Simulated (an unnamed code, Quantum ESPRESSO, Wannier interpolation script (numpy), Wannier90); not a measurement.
# 2H PtSeTe monolayer in the unnamed code and in Quantum ESPRESSO with Wannier90, part 2 of 2

The same cell of 2H PtSeTe monolayer goes through two programs. Which numbers are robust?

unnamed code, and Quantum ESPRESSO with Wannier90; PBE, plane waves, spinors with spin–orbit coupling; Wannier interpolation.

So far. Step 7 (Sums over the zone): The model follows the run's bands within 1.5 eV of the Fermi energy to 29 meV r.m.s. and 115 meV at worst, inside the 50 and 400 meV that were set as limits. Step 7 (Sums over the zone): On the meshes from coarse to fine the spin Hall component z:xy at 100 K reads 0.310, 0.184 and 0.221 (hbar/e) e²/h. The last step changes it by about 17 %, so the sum is not converged.

## 8. SCF on spinors, Quantum ESPRESSO

Level of this step: PBE plane-wave DFT on spinors with spin-orbit coupling, PseudoDojo norm-conserving fully relativistic potentials (Quantum ESPRESSO).

The second program starts from the same cell.

File scf.in:

```
&control
  calculation = 'scf', prefix = 'w', outdir = './tmp', pseudo_dir = './pseudo'
/
&system
  ibrav = 0, nat = 3, ntyp = 3
  ecutwfc = 73
  occupations = 'smearing', smearing = 'fd', degauss = 0.003675
  nbnd = 59
  noncolin = .true., lspinorb = .true.
/
&electrons
  conv_thr = 1e-09, mixing_beta = 0.4, mixing_mode = 'plain', electron_maxstep = 100
/
CELL_PARAMETERS angstrom
 3.80149706 -0.00000000 0.00000000
 -1.90074853 3.29219303 0.00000000
 0.00000000 0.00000000 16.43000000
ATOMIC_SPECIES
 Pt 1.0 Pt.upf
 Se 1.0 Se.upf
 Te 1.0 Te.upf
ATOMIC_POSITIONS crystal
 Pt -0.00000000 -0.00000000 0.50137142
 Se 0.33333333 0.66666667 0.58977100
 Te 0.33333333 0.66666667 0.40885758
K_POINTS automatic
 6 6 1 0 0 0
```

Run with:

```sh
> OMP_NUM_THREADS=1 mpirun -n 4 pw.x -nk 4 -in scf.in > scf.out
```

The program printed:

```text
[excerpt: banner, timings and solver notes left out]
Program PWSCF v.7.5 starts
     bravais-lattice index     =            0
     lattice parameter (alat)  =       7.1838  a.u.
     unit-cell volume          =    1387.6314 (a.u.)^3
     number of atoms/cell      =            3
     number of atomic types    =            3
     number of electrons       =        50.00
     number of Kohn-Sham states=           59
[...]
Called by electrons:
     Called by c_bands:
     Called by *egterg:
     Called by h_psi:
     General routines
     Parallel routines
=------------------------------------------------------------------------------=
   JOB DONE.
=------------------------------------------------------------------------------=
=------------------------------------------------------------------------------=
   JOB DONE.
=------------------------------------------------------------------------------=
[key lines of the parts left out:]
!    total energy              =    -713.67114734 Ry
the Fermi energy is     1.6194 ev
convergence has been achieved in  11 iterations
```

On 4 MPI ranks of Arm Neoverse N1, shared host.

Numbers from this step:

* Fermi energy: 1.619 eV

The run, held to time reversal, converged; its Fermi energy lies at 1.62 eV on this program's zero.

## 9. Non-self-consistent run

This interface needs every point of a uniform mesh, without symmetry, and many empty states for the outer window.

File nscf.in:

```
&control
  calculation = 'nscf', prefix = 'w', outdir = './tmp', pseudo_dir = './pseudo', verbosity = 'low'
/
&system
  ibrav = 0, nat = 3, ntyp = 3
  ecutwfc = 73
  occupations = 'smearing', smearing = 'fd', degauss = 0.003675
  nbnd = 122
  noncolin = .true., lspinorb = .true.
  nosym = .true., noinv = .true.
/
&electrons
  conv_thr = 1e-09, mixing_beta = 0.4, mixing_mode = 'plain', electron_maxstep = 100, diago_full_acc = .true.
/
CELL_PARAMETERS angstrom
 3.80149706 -0.00000000 0.00000000
 -1.90074853 3.29219303 0.00000000
 0.00000000 0.00000000 16.43000000
ATOMIC_SPECIES
 Pt 1.0 Pt.upf
 Se 1.0 Se.upf
 Te 1.0 Te.upf
ATOMIC_POSITIONS crystal
 Pt -0.00000000 -0.00000000 0.50137142
 Se 0.33333333 0.66666667 0.58977100
 Te 0.33333333 0.66666667 0.40885758
K_POINTS crystal
16
 0.0000000000 0.0000000000 0.0000000000 0.06250000
 0.0000000000 0.2500000000 0.0000000000 0.06250000
 0.0000000000 0.5000000000 0.0000000000 0.06250000
 ... (the rest of the uniform mesh)
```

Run with:

```sh
> OMP_NUM_THREADS=1 mpirun -n 4 pw.x -nk 4 -in nscf.in > nscf.out
```

The program printed:

```text
[excerpt: banner, timings and solver notes left out]
[banner, memory and clock lines left out]
     bravais-lattice index     =            0
     lattice parameter (alat)  =       7.1838  a.u.
     unit-cell volume          =    1387.6314 (a.u.)^3
     number of atoms/cell      =            3
     number of atomic types    =            3
     number of electrons       =        50.00
     number of Kohn-Sham states=          122
     kinetic-energy cutoff     =      73.0000  Ry
     charge density cutoff     =     292.0000  Ry
[...]
13.3711  13.3798  13.5093  13.5165  14.6993  14.8800  15.1878  15.2363
    15.5746  15.8063  16.2615  16.3533  16.4011  16.4753  16.6087  16.6682
    16.8728  16.9269  17.2155  17.2562  17.3239  17.3609  17.7940  17.8789
    18.2022  18.3247  19.3953  19.4643  19.5903  19.6145  19.6956  19.7360
    20.3618  20.3739
     the Fermi energy is     1.6688 ev
     (compare with:     1.6194 eV, computed in scf)
     XML data file, pseudopotentials, collected wavefunctions
```

Hardware: 4 MPI ranks.

## 10. Overlaps, projections and spin matrices

Overlaps between neighbouring points give spreads and the position operator; the spin matrices serve the spin current.

File pw2wan.in:

```
&inputpp
  outdir = './tmp', prefix = 'w', seedname = 'w'
  write_mmn = .true., write_amn = .true., write_spn = .true., spn_formatted = .true.
/
```

Run with:

```sh
> OMP_NUM_THREADS=1 mpirun -n 4 pw2wannier90.x -in pw2wan.in > pw2wannier90.out
```

The program printed:

```text
[excerpt: banner, timings and solver notes left out]
[banner, memory and clock lines left out]
     Reading nscf_save data
     ./tmp/w.save/
     IMPORTANT: XC functional enforced from input :
     Exchange-correlation= PBE
                           (   1   4   3   4   0   0   0)
     Any further DFT definition will be discarded
     Please, verify this is what you really want
     Reading collected, re-writing distributed wavefunctions
      Spin CASE ( non-collinear )
  Wannier mode is: standalone
  -----------------
  *** Reading nnkp
  -----------------
[...]
0.000000    0.000000    2.166912  2  1  1    1.000000
[... cut ...]
  *** Compute  A projections
  Number of local k points =       16
  AMN calculated
  ---------------
  *** Compute  M
  ---------------
  Number of local k points =       16
  MMN calculated
  ------------------
  *** Compute  Spin
  ------------------
  Number of local k points =       16
  SPIN calculated
  *** Orbital terms are not computed
  *** SHC terms are not computed
  ----------------
  *** Write bands
  ----------------
  *** Plot info is not printed
  *** Parity info is not printed
  ------------
  *** Stop pp
  ------------
     Internal routines:
     Internal routines:
```

## 11. Wannier90

The subspace is chosen for smoothness across the zone with the frozen states kept; with no localisation steps the functions are the projections of the trial orbitals on that subspace.

File w.win:

```
num_wann = 28
num_bands = 94
exclude_bands = 1-28
dis_win_max = 19.18
dis_froz_max = 3.91
dis_num_iter = 100
dis_conv_tol = 1e-7
dis_mix_ratio = 0.8
num_iter = 0
conv_tol = 1e-6
conv_window = 4
num_print_cycles = 50
guiding_centres = true
spinors = true
spn_formatted = true
write_u_matrices = true
begin projections
f=-0.000000,-0.000000,0.501371:s;d
f=0.333333,0.666667,0.589771:s;p
f=0.333333,0.666667,0.408858:s;p
end projections
begin unit_cell_cart
ang
 3.80149706 -0.00000000 0.00000000
 -1.90074853 3.29219303 0.00000000
 0.00000000 0.00000000 16.43000000
end unit_cell_cart
begin atoms_frac
Pt -0.00000000 -0.00000000 0.50137142
Se 0.33333333 0.66666667 0.58977100
Te 0.33333333 0.66666667 0.40885758
end atoms_frac
mp_grid = 4 4 1
begin kpoints
 0.0000000000 0.0000000000 0.0000000000
 0.0000000000 0.2500000000 0.0000000000
 0.0000000000 0.5000000000 0.0000000000
 ... (the rest of the uniform mesh)
end kpoints
```

Run with:

```sh
> OMP_NUM_THREADS=1 mpirun -n 4 wannier90.x w > wannier90.out
```

The program printed:

```text
[excerpt: banners, tables of k-points and intermediate centres left out]
                                    SYSTEM
                                    ------
                              Lattice Vectors (Ang)
                    a_1     3.801497  -0.000000   0.000000
                    a_2    -1.900749   3.292193   0.000000
                    a_3     0.000000   0.000000  16.430000
                   Unit Cell Volume:     205.62576  (Ang^3)
                        Reciprocal-Space Vectors (Ang^-1)
                    b_1     1.652819   0.954255  -0.000000
[...]
 All done: wannier90 exiting
```

Hardware: 4 MPI ranks.

Wannier90's subspace iteration was stopped at its cap, which is common practice; the check of the interpolation is the first test of the model.

This step gave:

```yaml
gauge_invariant_spread: 33.17 Å²
diagonal_spread: 0.05633 Å²
off_diagonal_spread: 12.62 Å²
total_spread: 45.84 Å²
```

Interpolated by postw90 (geninterp) along a path through the zone, the model misses the run's bands near the Fermi energy by 25 meV r.m.s. (103 meV at most).

## 12. Interpolation on dense meshes

The same sums are made on Wannier90's model.

A script takes Wannier90's subspace and gauge as they are, with no iterations of its own, and reads the exact spin matrices. Pairs of states closer than 0.02 eV are damped in the spin and orbital sums (the key broadening serves the optics alone). Meshes are rounded to multiples of the Wannier mesh, and the results are averaged over the point group, which imposes its zeros and equalities. The cell holds 16.4 Å along the normal, vacuum included. Logs give S/cm of that cell; tables and results give the sheet's conductance, and components with a current or field along the normal have no meaning.

File berry.in:

```
seed = w
model = wannier90
reduce_mesh = true
fermi_energy = 1.61940
temperature = 100
threads = 4
electrons = 22
meshes = 48 48 1  108 108 1  160 160 1
outer_window = -13.01 19.18
frozen_window = -13.01 3.91
broadening = 0.2
plane = -0.5 -0.5 -0.0  1 0 0  0 1 0
plane_points = 61
node_window = 0.2
node_mesh = 14
```

Run with:

```sh
> python berry.py berry.in
```

The program printed:

```text
Wannier interpolation of Berry-phase quantities

 bands 94, functions 28, k-points 16 (4 4 1), neighbours 8
 states in the outer window: 84 to 92; frozen: 26 to 26
 subspace: Omega_I = 33.1672 A^2 [...]; least singular value of the projections 3.45e-01; [...]; share on the trial orbitals 0.9409
 total spread 45.8422 A^2
   n      centre (A)                     spread (A^2)
   1   -0.0003    0.0002    7.6566     1.9767
   2   -0.0003    0.0002    7.6566     1.9767
   3    0.0000    0.0000    8.2241     1.0471
   4    0.0000    0.0000    8.2241     1.0471
   5    0.0000   -0.0039    8.2204     1.0306
   6    0.0000   -0.0039    8.2204     1.0306
[...]
sums are averaged over 12 operations of the point group (6 with time reversal)
 Fermi level of the model for 22 electrons at 100 K: 1.6684 eV (+49 meV from the typed one)
 model ready after 1 s

 anomalous Hall conductivity at the Fermi level (S/cm)
   mesh            T = 0: yz          zx          xy    |  T: yz          zx          xy       seconds   points summed
   48   48    1          0.0         0.0         0.0  |         0.0         0.0         0.0       1.6      2304
  108  108    1          0.0         0.0         0.0  |         0.0         0.0         0.0       0.9      1200
  160  160    1          0.0         0.0         0.0  |         0.0         0.0         0.0       1.8      2464
 mesh 48 48 1: spin Hall z:xy x:yz y:zx      92.1     -24.9      -8.9; orbital     717.4    -156.3      19.0; Nernst   0.000   0.000   0.000
 mesh 108 108 1: spin Hall z:xy x:yz y:zx      69.7     -22.6      12.1; orbital     743.7    -152.1       5.0; Nernst   0.000   0.000   0.000
 mesh 160 160 1: spin Hall z:xy x:yz y:zx      70.8     -22.8       9.9; orbital     740.6    -152.1      -0.4; Nernst   0.000   0.000   0.000
 largest part removed by the averaging on the shifted mesh 48 48 1 (noise of model and mesh): ahc 0, shc 88, ohc 112

 at the Fermi level, T = 100 K: states below 22.000, density of states 2.856 /eV a cell
[...]
plasma energies xx yy zz (eV):    2.224    2.224    0.000
[...]
spin Hall conductivity ((hbar/e) S/cm); rows current, columns field
   x        35.7        0.0        0.0
             0.0      -35.7      -22.8
             0.0       -9.9        0.0
   y         0.0      -35.7       22.8
           -35.7        0.0        0.0
             9.9        0.0        0.0
   z         0.0       70.8        0.0
           -70.8        0.0        0.0
             0.0        0.0        0.0
 orbital (atom-centred) Hall conductivity ((hbar/e) S/cm); rows current, columns field
   x        69.1        0.0        0.0
             0.0      -69.1     -152.1
             0.0        0.4        0.0
   y         0.0      -69.1      152.1
           -69.1        0.0        0.0
            -0.4        0.0        0.0
   z         0.0      740.6        0.0
          -740.6        0.0        0.0
             0.0        0.0        0.0
 Berry curvature dipole D_ab:   0.0000  -0.0141   0.0000   0.0141   0.0000   0.0000   0.0000   0.0000   0.0000

[...]
curvature map on 61 x 61 points: largest |Omega| x y z (A^2)       27.4       37.4      420.3

 touching points of neighbouring bands within 0.2 eV: 1 found (0 s; the search isn't exhaustive)
    k (fractional)              lower band  E-EF (eV)  Chern number
   0.0000   0.0000   0.0000       19       0.178 line or unresolved

 done after 9 s
```

The job ended after 9.2 s (4 threads; peak memory 0.14 GiB).

Counting electrons on the dense mesh moves the Fermi energy by +49 meV from the typed one; the mesh and smearing of the self-consistent run and the miss of the model all enter. All sums of the script use the moved value.

The model follows the run's bands within 1.5 eV of the Fermi energy to 25 meV r.m.s. and 103 meV at worst, inside the 50 and 400 meV that were set as limits.

On the meshes from coarse to fine the spin Hall component z:xy at 100 K reads 0.391, 0.296 and 0.300 (hbar/e) e²/h. The last step changes it by about 2 %.

## 13. The two chains compared

Potentials: norm-conserving in the unnamed code, norm-conserving in Quantum ESPRESSO (PseudoDojo in both, but not the same files for Te). Cutoffs 940 and 993.2 eV, self-consistent meshes 6×6×1 and 6×6×1, smearing 0.05 and 0.05 eV.

```csv
quantity,unnamed code,Quantum ESPRESSO
spin Hall conductivity ((hbar/e) e²/h),0.221,0.3
"miss along the path near the Fermi energy, r.m.s. (eV)",0.02901,0.0248
```

The runs together. Table of spin Hall conductivity by shift of the Fermi energy, zero at the neutral filling; values in (hbar/e) e²/h:

```csv
shift of the Fermi energy (eV),unnamed code,Quantum ESPRESSO
-1.50,0.384,0.423
-1.35,0.282,0.321
-1.20,0.208,0.204
-1.05,0.193,0.128
-0.95,0.187,0.087
-0.80,0.332,0.1
-0.65,0.137,0.079
-0.50,0.126,0.097
-0.35,0.274,0.371
-0.20,0.684,0.731
-0.05,0.48,0.598
0.00,0.221,0.3
0.05,0.406,0.383
0.20,0.86,0.842
0.35,0.662,0.528
0.50,0.952,0.648
0.65,1.11,0.865
0.80,1.48,1.37
0.95,2.28,2.15
1.05,2.60,2.85
1.20,0.398,0.579
1.35,-0.039,-0.017
1.50,-0.041,-0.035
```

## 14. Results

| Item | Value |
| --- | --- |
| spin Hall conductivity, the unnamed code | 0.221 (hbar/e) e²/h |
| spin Hall conductivity, Quantum ESPRESSO | 0.3 (hbar/e) e²/h |

In words: The spin Hall conductivities, 0.221 and 0.3, differ by 26 % of the larger, more than the last mesh step of either sum. The cause can lie in the models or in the self-consistent states themselves; these runs don't tell which. In doubt for the unnamed code: the spin Hall value (not converged in the mesh). In doubt for Quantum ESPRESSO: the spin Hall value (on the coarsest mesh the averaging over the point group removed a part that isn't small against it). Over the scan the two curves (z:xy) lie furthest apart at a shift of 1.10 eV (2.08 against 2.55), which is 17 % of the larger curve's peak. Both models are summed by one script on like meshes, so this tests the states and the Wannier functions, not the sum. The spin operators differ too: projected for the unnamed code, exact for Quantum ESPRESSO. The orbital Hall values in the logs, 3.24 and 3.14, use the same shells but different trial orbitals. Only the intrinsic part is computed; wherever there are carriers, scattering adds side-jump and skew parts of either sign.

[Logs and program files are shortened in this print: banners, set-up blocks, solver, clock and traceback lines can be left out without a mark of their own.]

[Logs are printed without paths, hosts, clocks, repeated set-up lines and the standing remarks that a program may print on its own settings, such as how far it seeks lower states.]

[Hosts, paths, dates, database ids (printed as entryN), source tags and the programs' standing remarks are cut or masked in the printed files.]

[Where a cell is said to come from a database of computed structures, the database is the Materials Project.]

[Lattice constants of own cells that a recipe calls measured were typed without a cited source.]
